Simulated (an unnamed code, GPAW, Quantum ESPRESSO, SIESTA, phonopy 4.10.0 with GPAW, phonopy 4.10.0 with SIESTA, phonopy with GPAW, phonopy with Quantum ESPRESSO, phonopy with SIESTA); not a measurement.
# ZrSnSe3 (Pm-3m): modes at Γ in several programs, part 2 of 3

Is this structure of ZrSnSe3 (Pm-3m) stable at the zone centre, and do the programs agree?

Quantum ESPRESSO 7.5; DFT LDA, plane waves, GBRV ultrasoft pseudopotentials (first level; the others are named where they enter).

So far, highest optical zone-centre mode (no LO-TO term) (cm⁻¹): step 5 (from forces to phonons, Quantum ESPRESSO LDA (own cell)) 263.

The structure was built from a prototype and need not be the compound's stable phase.

## (7) Forces on displaced atoms, GPAW LDA (own cell)

Level of this step: DFT LDA, scalar-relativistic, plane waves, GPAW PAW setups (GPAW).

File forces.py:

```python
import os
import numpy as np
from ase.io import read, write
from gpaw import GPAW, PW, FermiDirac
from glob import glob
from ase.parallel import parprint, world

def calculator(label):
    return GPAW(mode=PW(600), xc='LDA', kpts={'size': (8, 8, 8), 'gamma': True}, occupations=FermiDirac(0.1),
                convergence={'forces': 1e-4, 'density': 1e-7}, maxiter=200, txt=label + '.txt')

forces = []
for name in sorted(glob('POSCAR-*')):
    atoms = read(name, format='vasp')
    atoms.calc = calculator(name.replace('POSCAR', 'disp'))
    forces.append(atoms.get_forces())
    parprint(name, 'energy', round(atoms.get_potential_energy(), 6), 'eV  largest force', round(float(abs(forces[-1]).max()), 5), 'eV/A', flush=True)
if world.rank == 0:
    np.save('forces.npy', np.array(forces))
```

File POSCAR:

```
Sn Zr Se
 1.0000000000000000
     5.0997891999999991    0.0000000000000000    0.0000000000000000
     0.0000000000000000    5.0997891999999991    0.0000000000000000
     0.0000000000000000    0.0000000000000000    5.0997891999999991
 Sn  Zr  Se 
   1   1   3
Direct
  0.0000000000000000  0.0000000000000000  0.0000000000000000
  0.5000000000000000  0.5000000000000000  0.5000000000000000
  0.5000000000000000  0.5000000000000000  0.0000000000000000
  0.5000000000000000  0.0000000000000000  0.5000000000000000
  0.0000000000000000  0.5000000000000000  0.5000000000000000
```

File displace.py:

```python
import phonopy
from phonopy.interface.calculator import read_crystal_structure, write_supercells_with_displacements

cell, info = read_crystal_structure('POSCAR', interface_mode='vasp')
ph = phonopy.Phonopy(cell, supercell_matrix=[1, 1, 1], primitive_matrix='P')
ph.generate_displacements(distance=0.03)
write_supercells_with_displacements('vasp', ph.supercell, ph.supercells_with_displacements)
ph.save('phonopy_disp.yaml')
print(len(ph.supercells_with_displacements), 'displaced supercells of', len(ph.supercell), 'atoms')
```

Run with:

```
$ python displace.py
$ mpirun -n 4 gpaw python forces.py
```

Log:

```text
POSCAR-001 energy -28.171099 eV  largest force 0.09443 eV/A
POSCAR-002 energy -28.167713 eV  largest force 0.26438 eV/A
POSCAR-003 energy -28.166957 eV  largest force 0.28737 eV/A
```

Worked out from the results:

| Property | Result |
| --- | --- |
| net force left over, by displaced cell | 0, 0, 0 eV/Å |

The largest force components lie between 0.094 and 0.29 eV/Å.

## (8) Force constants by phonopy, GPAW LDA (own cell)

File phonons.py:

```python
import numpy as np
import phonopy

ph = phonopy.load('phonopy_disp.yaml', produce_fc=False, is_nac=False)
f = np.load('forces.npy')
ph.forces = f - f.mean(axis=1, keepdims=True)
ph.produce_force_constants()
ph.symmetrize_force_constants()
ph.run_qpoints([[0, 0, 0]])
print('THz', np.round(ph.qpoints.frequencies[0], 3))
ph.set_irreps([0, 0, 0], degeneracy_tolerance=0.05)
ph.show_irreps()
```

Run with:

```
$ python phonons.py
```

Log:

```text
THz [-3.314 -3.314 -3.314 -2.56  -2.56  -2.56  -1.882 -1.882 -1.882 -0.
  0.     0.     7.71   7.71   7.71 ]

-------------------------------
  Irreducible representations
-------------------------------
q-point: [0. 0. 0.]
Point group: m-3m
Point group at q-point: m-3m

Original rotation matrices:

     1         2         3         4         5         6
 --------  --------  --------  --------  --------  --------
  1  0  0  -1  0  0   0 -1  0   0  1  0  -1  0  0   1  0  0
  0  1  0   0 -1  0   1  0  0  -1  0  0   0 -1  0   0  1  0
  0  0  1   0  0 -1   0  0  1   0  0 -1   0  0  1   0  0 -1

     7         8         9        10        11        12
 --------  --------  --------  --------  --------  --------
  0  1  0   0 -1  0   1  0  0  -1  0  0   0 -1  0   0  1  0
 -1  0  0   1  0  0   0 -1  0   0  1  0  -1  0  0   1  0  0
  0  0  1   0  0 -1   0  0 -1   0  0  1   0  0 -1   0  0  1

    13        14        15        16        17        18
 --------  --------  --------  --------  --------  --------
 -1  0  0   1  0  0   0  1  0   0 -1  0   0  0  1   0  0 -1
  0  1  0   0 -1  0   1  0  0  -1  0  0   1  0  0  -1  0  0
  0  0 -1   0  0  1   0  0 -1   0  0  1   0  1  0   0 -1  0

    19        20        21        22        23        24
 --------  --------  --------  --------  --------  --------
  0  0  1   0  0 -1   0  0  1   0  0 -1   0  0  1   0  0 -1
  0 -1  0   0  1  0  -1  0  0   1  0  0   0  1  0   0 -1  0
  1  0  0  -1  0  0   0 -1  0   0  1  0  -1  0  0   1  0  0

    25        26        27        28        29        30
 --------  --------  --------  --------  --------  --------
  0  0 -1   0  0  1   0  0 -1   0  0  1   0  0 -1   0  0  1
  1  0  0  -1  0  0   0 -1  0   0  1  0  -1  0  0   1  0  0
  0 -1  0   0  1  0  -1  0  0   1  0  0   0  1  0   0 -1  0

    31        32        33        34        35        36
 --------  --------  --------  --------  --------  --------
  0  0 -1   0  0  1   0  1  0   0 -1  0   1  0  0  -1  0  0
[...]
37        38        39        40        41        42
 --------  --------  --------  --------  --------  --------
[...]
43        44        45        46        47        48
 --------  --------  --------  --------  --------  --------
[...]
Transformation matrix:

 1.000  0.000  0.000
 0.000  1.000  0.000
 0.000  0.000  1.000

Rotation matrices after transformation matrix:

     E         i        C4        S4       C4^2       sgh
 --------  --------  --------  --------  --------  --------
[...]
C4        S4       C4^2       sgh       C2        sgd
 --------  --------  --------  --------  --------  --------
[...]
C4^2       sgh       C2        sgd       C3        S6
 --------  --------  --------  --------  --------  --------
[...]
C2        sgd       C3        S6        C4        S4
 --------  --------  --------  --------  --------  --------
[...]
C3        S6        C2        sgd       C3        S6
 --------  --------  --------  --------  --------  --------
[...]
C4        S4        C3        S6        C4        S4
 --------  --------  --------  --------  --------  --------
[...]
0  1  0   0 -1  0   0  0  1   0  0 -1   0  0  1   0  0 -1
  1  0  0  -1  0  0   1  0  0  -1  0  0   0 -1  0   0  1  0

    C3        S6        C2        sgd       C3        S6
 --------  --------  --------  --------  --------  --------
  0 -1  0   0  1  0  -1  0  0   1  0  0   0 -1  0   0  1  0
  0  0  1   0  0 -1   0  0  1   0  0 -1   0  0 -1   0  0  1
 -1  0  0   1  0  0   0  1  0   0 -1  0   1  0  0  -1  0  0

    C2        sgd       C3        S6        C4        S4
 --------  --------  --------  --------  --------  --------
 -1  0  0   1  0  0   0  1  0   0 -1  0   1  0  0  -1  0  0
  0  0 -1   0  0  1   0  0 -1   0  0  1   0  0 -1   0  0  1
  0 -1  0   0  1  0  -1  0  0   1  0  0   0  1  0   0 -1  0

Character table:

  1 (  -3.314): T1u
    ( 3,   0.0) ( 3, 180.0) ( 1,   0.0) ( 1, 180.0) ( 1, 180.0) ( 1,   0.0)
    ( 1,   0.0) ( 1, 180.0) ( 1, 180.0) ( 1,   0.0) ( 1, 180.0) ( 1,   0.0)
    ( 1, 180.0) ( 1,   0.0) ( 1, 180.0) ( 1,   0.0) ( 0,   0.0) ( 0,   0.0)
    ( 1, 180.0) ( 1,   0.0) ( 0,   0.0) ( 0,   0.0) ( 1,   0.0) ( 1, 180.0)
    ( 0,   0.0) ( 0,   0.0) ( 1, 180.0) ( 1,   0.0) ( 0,   0.0) ( 0,   0.0)
    ( 1,   0.0) ( 1, 180.0) ( 0,   0.0) ( 0,   0.0) ( 1,   0.0) ( 1, 180.0)
    ( 0,   0.0) ( 0,   0.0) ( 1, 180.0) ( 1,   0.0) ( 0,   0.0) ( 0,   0.0)
    ( 1, 180.0) ( 1,   0.0) ( 0,   0.0) ( 0,   0.0) ( 1,   0.0) ( 1, 180.0)

  4 (  -2.560): T2u
    ( 3,   0.0) ( 3, 180.0) ( 1, 180.0) ( 1,   0.0) ( 1, 180.0) ( 1,   0.0)
    ( 1, 180.0) ( 1,   0.0) ( 1, 180.0) ( 1,   0.0) ( 1,   0.0) ( 1, 180.0)
    ( 1, 180.0) ( 1,   0.0) ( 1,   0.0) ( 1, 180.0) ( 0,   0.0) ( 0,   0.0)
    ( 1,   0.0) ( 1, 180.0) ( 0,   0.0) ( 0,   0.0) ( 1, 180.0) ( 1,   0.0)
    ( 0,   0.0) ( 0,   0.0) ( 1,   0.0) ( 1, 180.0) ( 0,   0.0) ( 0,   0.0)
    ( 1, 180.0) ( 1,   0.0) ( 0,   0.0) ( 0,   0.0) ( 1, 180.0) ( 1,   0.0)
    ( 0,   0.0) ( 0,   0.0) ( 1,   0.0) ( 1, 180.0) ( 0,   0.0) ( 0,   0.0)
    ( 1,   0.0) ( 1, 180.0) ( 0,   0.0) ( 0,   0.0) ( 1, 180.0) ( 1,   0.0)

  7 (  -1.882): T1u
[...]
10 (  -0.000): T1u
[...]
13 (   7.710): T1u
    ( 3,   0.0) ( 3, 180.0) ( 1,   0.0) ( 1, 180.0) ( 1, 180.0) ( 1,   0.0)
    ( 1,   0.0) ( 1, 180.0) ( 1, 180.0) ( 1,   0.0) ( 1, 180.0) ( 1,   0.0)
    ( 1, 180.0) ( 1,   0.0) ( 1, 180.0) ( 1,   0.0) ( 0,   0.0) ( 0,   0.0)
    ( 1, 180.0) ( 1,   0.0) ( 0,   0.0) ( 0,   0.0) ( 1,   0.0) ( 1, 180.0)
    ( 0,   0.0) ( 0,   0.0) ( 1, 180.0) ( 1,   0.0) ( 0,   0.0) ( 0,   0.0)
    ( 1,   0.0) ( 1, 180.0) ( 0,   0.0) ( 0,   0.0) ( 1,   0.0) ( 1, 180.0)
    ( 0,   0.0) ( 0,   0.0) ( 1, 180.0) ( 1,   0.0) ( 0,   0.0) ( 0,   0.0)
    ( 1, 180.0) ( 1,   0.0) ( 0,   0.0) ( 0,   0.0) ( 1,   0.0) ( 1, 180.0)
```

Worked out from the results:

- highest optical zone-centre mode (no LO-TO term): 257.2 cm⁻¹
- lowest optical zone-centre mode: -110.6 cm⁻¹

No LO-TO term; unit eigenvectors of the mass-weighted matrix. The modes at Γ (shares of kinetic energy by element, %) (negative means imaginary):

| mode | frequency (cm⁻¹) | symmetry | Sn % | Zr % | Se % |
| --- | --- | --- | --- | --- | --- |
| 1 | -110.6 | T1u | 52 | 2 | 46 |
| 2 | -110.6 | T1u | 52 | 2 | 46 |
| 3 | -110.6 | T1u | 52 | 2 | 46 |
| 4 | -85.4 | T2u | 0 | 0 | 100 |
| 5 | -85.4 | T2u | 0 | 0 | 100 |
| 6 | -85.4 | T2u | 0 | 0 | 100 |
| 7 | -62.8 | T1u | 21 | 54 | 25 |
| 8 | -62.8 | T1u | 21 | 54 | 25 |
| 9 | -62.8 | T1u | 21 | 54 | 25 |
| 10 | 0.0 | T1u | 27 | 20 | 53 |
| 11 | 0.0 | T1u | 27 | 20 | 53 |
| 12 | 0.0 | T1u | 27 | 20 | 53 |
| 13 | 257.2 | T1u | 0 | 24 | 76 |
| 14 | 257.2 | T1u | 0 | 24 | 76 |
| 15 | 257.2 | T1u | 0 | 24 | 76 |

The highest optical mode goes from 263 cm⁻¹ in the first level to 257 cm⁻¹, in a cell 0.1 % larger, which alone would push it that way.

## (9) The two compared: Quantum ESPRESSO LDA GBRV ultrasoft 40 (own cell) and GPAW LDA 600 (own cell)

Both runs label their modes, so like is set beside like.

Numbers from this step:

```
root-mean-square difference : 2.74 cm⁻¹
largest difference          : 5.44 cm⁻¹
```

Optical modes, paired by symmetry label. Frequencies side by side, by row:

| q (reciprocal lattice) | mode | Quantum ESPRESSO LDA GBRV ultrasoft 40 (own cell) (cm⁻¹) | GPAW LDA 600 (own cell) (cm⁻¹) |
| --- | --- | --- | --- |
| 0 0 0 | 1 | -110.3 | -110.6 |
| 0 0 0 | 2 | -110.3 | -110.6 |
| 0 0 0 | 3 | -110.3 | -110.6 |
| 0 0 0 | 4 | -85.97 | -85.4 |
| 0 0 0 | 5 | -85.97 | -85.4 |
| 0 0 0 | 6 | -85.97 | -85.4 |
| 0 0 0 | 7 | -63.05 | -62.76 |
| 0 0 0 | 8 | -63.05 | -62.76 |
| 0 0 0 | 9 | -63.05 | -62.76 |
| 0 0 0 | 13 | 262.6 | 257.2 |
| 0 0 0 | 14 | 262.6 | 257.2 |
| 0 0 0 | 15 | 262.6 | 257.2 |

The largest difference on the solved modes is 5.4 cm⁻¹, 2.1 % of the first level's highest frequency, on a mode that goes from 263 to 257 cm⁻¹.

## (10) Relaxing the cell, SIESTA PBEsol DZP

A level has its own equilibrium cell, which is sought here; levels that aren't relaxed below take the first one's cell. Strictly confined atomic orbitals (DZP) keep the basis small; forces then carry an error of the basis and a ripple from the real-space grid.

This step: DFT PBEsol, numerical atomic orbitals (DZP), PseudoDojo norm-conserving pseudopotentials converted to PSML (SIESTA 5.4.2).

File relax.py:

```python
import os
import numpy as np
from ase.io import read, write
from ase.units import Rydberg
from ase.calculators.siesta import Siesta
from ase.calculators.siesta.parameters import Species
from ase.constraints import FixSymmetry
from ase.optimize import BFGS
from ase.filters import FrechetCellFilter

def calculator(label):
    return Siesta(label='siesta', directory=label, command='mpirun -n 4 siesta < PREFIX.fdf > PREFIX.out', xc='PBEsol', basis_set='DZP',
                  energy_shift=0.02 * Rydberg, mesh_cutoff=800 * Rydberg, spin='non-polarized', pseudo_path=os.path.abspath('pseudo'), symlink_pseudos=True,
                  species=[Species(symbol=e, basis_set='DZP', pseudopotential=e + '.psml') for e in ['Sn', 'Zr', 'Se']],
                  fdf_arguments={'kgrid.MonkhorstPack': ['8 0 0 0.0', '0 8 0 0.0', '0 0 8 0.0'], 'SCF.DM.Tolerance': 1e-6, 'MaxSCFIterations': 200, 'SCF.MustConverge': True,
                                 'ElectronicTemperature': '0.1 eV', 'SCF.Mixer.Weight': 0.2, 'SCF.Mixer.History': 8, 'Diag.ParallelOverK': True,
                                 'Grid.CellSampling': ['0.5 0.5 0.0', '0.5 0.0 0.5', '0.0 0.5 0.5']})

atoms = read('POSCAR')
atoms.set_constraint(FixSymmetry(atoms, symprec=1e-3))
atoms.calc = calculator('relax')
opt = BFGS(FrechetCellFilter(atoms), trajectory='relax.traj')
if not opt.run(fmax=0.002, steps=80):
    raise RuntimeError('relaxation not converged')
print('cell', atoms.cell.cellpar().round(4), 'volume per atom', round(atoms.get_volume() / len(atoms), 4))
```

File POSCAR:

```
Sn Zr Se
 1.0000000000000000
     5.0986458000000026    0.0000000000000000    0.0000000000000000
     0.0000000000000000    5.0986458000000026    0.0000000000000000
     0.0000000000000000    0.0000000000000000    5.0986458000000026
 Sn  Zr  Se 
   1   1   3
Direct
  0.0000000000000000  0.0000000000000000  0.0000000000000000
  0.5000000000000000  0.5000000000000000  0.5000000000000000
  0.5000000000000000  0.5000000000000000  0.0000000000000000
  0.5000000000000000  0.0000000000000000  0.5000000000000000
  0.0000000000000000  0.5000000000000000  0.5000000000000000
```

Run with:

```
$ python relax.py
```

Log:

```text
[clock times left out]
Step          Energy          fmax
BFGS:    0   -13394.666643        0.048411
BFGS:    1   -13394.666735        0.043513
BFGS:    2   -13394.667104        0.001581
cell [ 5.1056  5.1056  5.1056 90.     90.     90.    ] volume per atom 26.618
```

The steps of the relaxation:

| step | energy less that of the first step (eV) | volume (Å³) |
| --- | --- | --- |
| 1 | 0.0000 | 132.55 |
| 2 | -0.0001 | 132.60 |
| 3 | -0.0005 | 133.09 |

| conventional cell, symmetrised | before | after | change |
| --- | --- | --- | --- |
| a (Å) | 5.099 | 5.106 | +0.1 % |
| b (Å) | 5.099 | 5.106 | +0.1 % |
| c (Å) | 5.099 | 5.106 | +0.1 % |
| volume (Å³/atom) | 26.51 | 26.62 | +0.4 % |

The relaxed structure:

```
Sn Zr Se
1.0
     5.10562    0.00000    0.00000
     0.00000    5.10562    0.00000
     0.00000    0.00000    5.10562
Sn Zr Se
1 1 3
Direct
  0.00000 0.00000 0.00000
  0.50000 0.50000 0.50000
  0.50000 0.50000 0.00000
  0.50000 0.00000 0.50000
  0.00000 0.50000 0.50000
```

Worked out from the results:

```
volume per atom : 26.62 Å³
```

Its volume is 0.4 % above that of the first level.

## (11) Forces on displaced atoms, SIESTA PBEsol DZP (own cell)

File forces.py:

```python
import os
import numpy as np
from ase.io import read, write
from ase.units import Rydberg
from ase.calculators.siesta import Siesta
from ase.calculators.siesta.parameters import Species
from glob import glob

def calculator(label):
    return Siesta(label='siesta', directory=label, command='mpirun -n 4 siesta < PREFIX.fdf > PREFIX.out', xc='PBEsol', basis_set='DZP',
                  energy_shift=0.02 * Rydberg, mesh_cutoff=800 * Rydberg, spin='non-polarized', pseudo_path=os.path.abspath('pseudo'), symlink_pseudos=True,
                  species=[Species(symbol=e, basis_set='DZP', pseudopotential=e + '.psml') for e in ['Sn', 'Zr', 'Se']],
                  fdf_arguments={'kgrid.MonkhorstPack': ['8 0 0 0.0', '0 8 0 0.0', '0 0 8 0.0'], 'SCF.DM.Tolerance': 1e-6, 'MaxSCFIterations': 200, 'SCF.MustConverge': True,
                                 'ElectronicTemperature': '0.1 eV', 'SCF.Mixer.Weight': 0.2, 'SCF.Mixer.History': 8, 'Diag.ParallelOverK': True,
                                 'Grid.CellSampling': ['0.5 0.5 0.0', '0.5 0.0 0.5', '0.0 0.5 0.5']})

forces = []
for name in sorted(glob('POSCAR-*')):
    atoms = read(name, format='vasp')
    atoms.calc = calculator(name.replace('POSCAR', 'disp'))
    forces.append(atoms.get_forces())
    print(name, 'energy', round(atoms.get_potential_energy(), 6), 'eV  largest force', round(float(abs(forces[-1]).max()), 5), 'eV/A', flush=True)
np.save('forces.npy', np.array(forces))
```

File POSCAR:

```
Sn Zr Se
 1.0000000000000000
     5.1056202999999991    0.0000000000000000    0.0000000000000000
     0.0000000000000000    5.1056202999999991    0.0000000000000000
     0.0000000000000000    0.0000000000000000    5.1056202999999991
 Sn  Zr  Se 
   1   1   3
Direct
  0.0000000000000000  0.0000000000000000  0.0000000000000000
  0.5000000000000000  0.5000000000000000  0.5000000000000000
  0.5000000000000000  0.5000000000000000  0.0000000000000000
  0.5000000000000000  0.0000000000000000  0.5000000000000000
  0.0000000000000000  0.5000000000000000  0.5000000000000000
```

displace.py is that of step 7.

Run with:

```
$ python displace.py
$ python forces.py
```

Log:

```text
POSCAR-001 energy -13394.616236 eV  largest force 0.11273 eV/A
POSCAR-002 energy -13394.61249 eV  largest force 0.3139 eV/A
POSCAR-003 energy -13394.611156 eV  largest force 0.34561 eV/A
```

Worked out from the results:

```
net force left over, by displaced cell : 5.20e-4, 3.60e-4, 2.70e-4 eV/Å
```

The largest force components lie between 0.11 and 0.35 eV/Å.

## (12) Force constants by phonopy, SIESTA PBEsol DZP (own cell)

phonons.py is that of step 8.

Run with:

```
$ python phonons.py
```

Log:

```text
THz [-3.522 -3.522 -3.522 -2.462 -2.462 -2.462 -2.322 -2.322 -2.322 -0.
  0.     0.     8.431  8.431  8.431]

-------------------------------
  Irreducible representations
-------------------------------
q-point: [0. 0. 0.]
Point group: m-3m
Point group at q-point: m-3m

Original rotation matrices:

     1         2         3         4         5         6
 --------  --------  --------  --------  --------  --------
  1  0  0  -1  0  0   0 -1  0   0  1  0  -1  0  0   1  0  0
  0  1  0   0 -1  0   1  0  0  -1  0  0   0 -1  0   0  1  0
  0  0  1   0  0 -1   0  0  1   0  0 -1   0  0  1   0  0 -1

     7         8         9        10        11        12
 --------  --------  --------  --------  --------  --------
[...]
13        14        15        16        17        18
 --------  --------  --------  --------  --------  --------
[...]
37        38        39        40        41        42
[...]
43        44        45        46        47        48
[...]
Transformation matrix:

 1.000  0.000  0.000
 0.000  1.000  0.000
[...]
C2        sgd       C3        S6        C4        S4
[...]
C3        S6        C2        sgd       C3        S6
[...]
C4        S4        C3        S6        C4        S4
[...]
C3        S6        C2        sgd       C3        S6
 --------  --------  --------  --------  --------  --------
[...]
C2        sgd       C3        S6        C4        S4
 --------  --------  --------  --------  --------  --------
[...]
0  0 -1   0  0  1   0  0 -1   0  0  1   0  0 -1   0  0  1
  0 -1  0   0  1  0  -1  0  0   1  0  0   0  1  0   0 -1  0

Character table:

  1 (  -3.522): T1u
    ( 3,   0.0) ( 3, 180.0) ( 1,   0.0) ( 1, 180.0) ( 1, 180.0) ( 1,   0.0)
    ( 1,   0.0) ( 1, 180.0) ( 1, 180.0) ( 1,   0.0) ( 1, 180.0) ( 1,   0.0)
    ( 1, 180.0) ( 1,   0.0) ( 1, 180.0) ( 1,   0.0) ( 0,   0.0) ( 0,   0.0)
[...]
4 (  -2.462): T2u
[...]
7 (  -2.322): T1u
[...]
10 (  -0.000): T1u
[...]
13 (   8.431): T1u
[...]
( 0,   0.0) ( 0,   0.0) ( 1, 180.0) ( 1,   0.0) ( 0,   0.0) ( 0,   0.0)
    ( 1, 180.0) ( 1,   0.0) ( 0,   0.0) ( 0,   0.0) ( 1,   0.0) ( 1, 180.0)
```

Numbers from this step:

```yaml
highest_optical_zone_centre_mode_no_lo_to_term: 281.2 cm⁻¹
lowest_optical_zone_centre_mode: -117.5 cm⁻¹
```

No LO-TO term; unit eigenvectors of the mass-weighted matrix. The modes at Γ (shares of kinetic energy by element, %) (negative means imaginary):

| mode | frequency (cm⁻¹) | symmetry | Sn % | Zr % | Se % |
| --- | --- | --- | --- | --- | --- |
| 1 | -117.5 | T1u | 54 | 1 | 44 |
| 2 | -117.5 | T1u | 54 | 1 | 44 |
| 3 | -117.5 | T1u | 54 | 1 | 44 |
| 4 | -82.1 | T2u | 0 | 0 | 100 |
| 5 | -82.1 | T2u | 0 | 0 | 100 |
| 6 | -82.1 | T2u | 0 | 0 | 100 |
| 7 | -77.5 | T1u | 19 | 55 | 26 |
| 8 | -77.5 | T1u | 19 | 55 | 26 |
| 9 | -77.5 | T1u | 19 | 55 | 26 |
| 10 | 0.0 | T1u | 27 | 20 | 53 |
| 11 | 0.0 | T1u | 27 | 20 | 53 |
| 12 | 0.0 | T1u | 27 | 20 | 53 |
| 13 | 281.2 | T1u | 0 | 23 | 77 |
| 14 | 281.2 | T1u | 0 | 23 | 77 |
| 15 | 281.2 | T1u | 0 | 23 | 77 |

The highest optical mode goes from 263 cm⁻¹ in the first level to 281 cm⁻¹, in a cell 0.4 % larger.

## (13) The two compared: Quantum ESPRESSO LDA GBRV ultrasoft 40 (own cell) and SIESTA PBEsol DZP (own cell)

Numbers from this step:

| Property | Result |
| --- | --- |
| root-mean-square difference | 12.45 cm⁻¹ |
| largest difference | 18.61 cm⁻¹ |

Optical modes, paired by symmetry label. Frequencies side by side, by row:

| q (reciprocal lattice) | mode | Quantum ESPRESSO LDA GBRV ultrasoft 40 (own cell) (cm⁻¹) | SIESTA PBEsol DZP (own cell) (cm⁻¹) |
| --- | --- | --- | --- |
| 0 0 0 | 1 | -110.3 | -117.5 |
| 0 0 0 | 2 | -110.3 | -117.5 |
| 0 0 0 | 3 | -110.3 | -117.5 |
| 0 0 0 | 4 | -85.97 | -82.11 |
| 0 0 0 | 5 | -85.97 | -82.11 |
| 0 0 0 | 6 | -85.97 | -82.11 |
| 0 0 0 | 7 | -63.05 | -77.46 |
| 0 0 0 | 8 | -63.05 | -77.46 |
| 0 0 0 | 9 | -63.05 | -77.46 |
| 0 0 0 | 13 | 262.6 | 281.2 |
| 0 0 0 | 14 | 262.6 | 281.2 |
| 0 0 0 | 15 | 262.6 | 281.2 |

The largest difference on the solved modes is 18.6 cm⁻¹, 7.1 % of the first level's highest frequency, on a mode that goes from 263 to 281 cm⁻¹.

[end of part 2 of 3]

[Host names and launcher messages were left out of these logs when they were recorded.]

[Logs are printed without paths, hosts, clocks, repeated set-up lines and the standing remarks that a program may print on its own settings, such as how far it seeks lower states.]

[Hosts, paths, dates, database ids (printed as entryN), source tags and the programs' standing remarks are cut or masked in the printed files.]
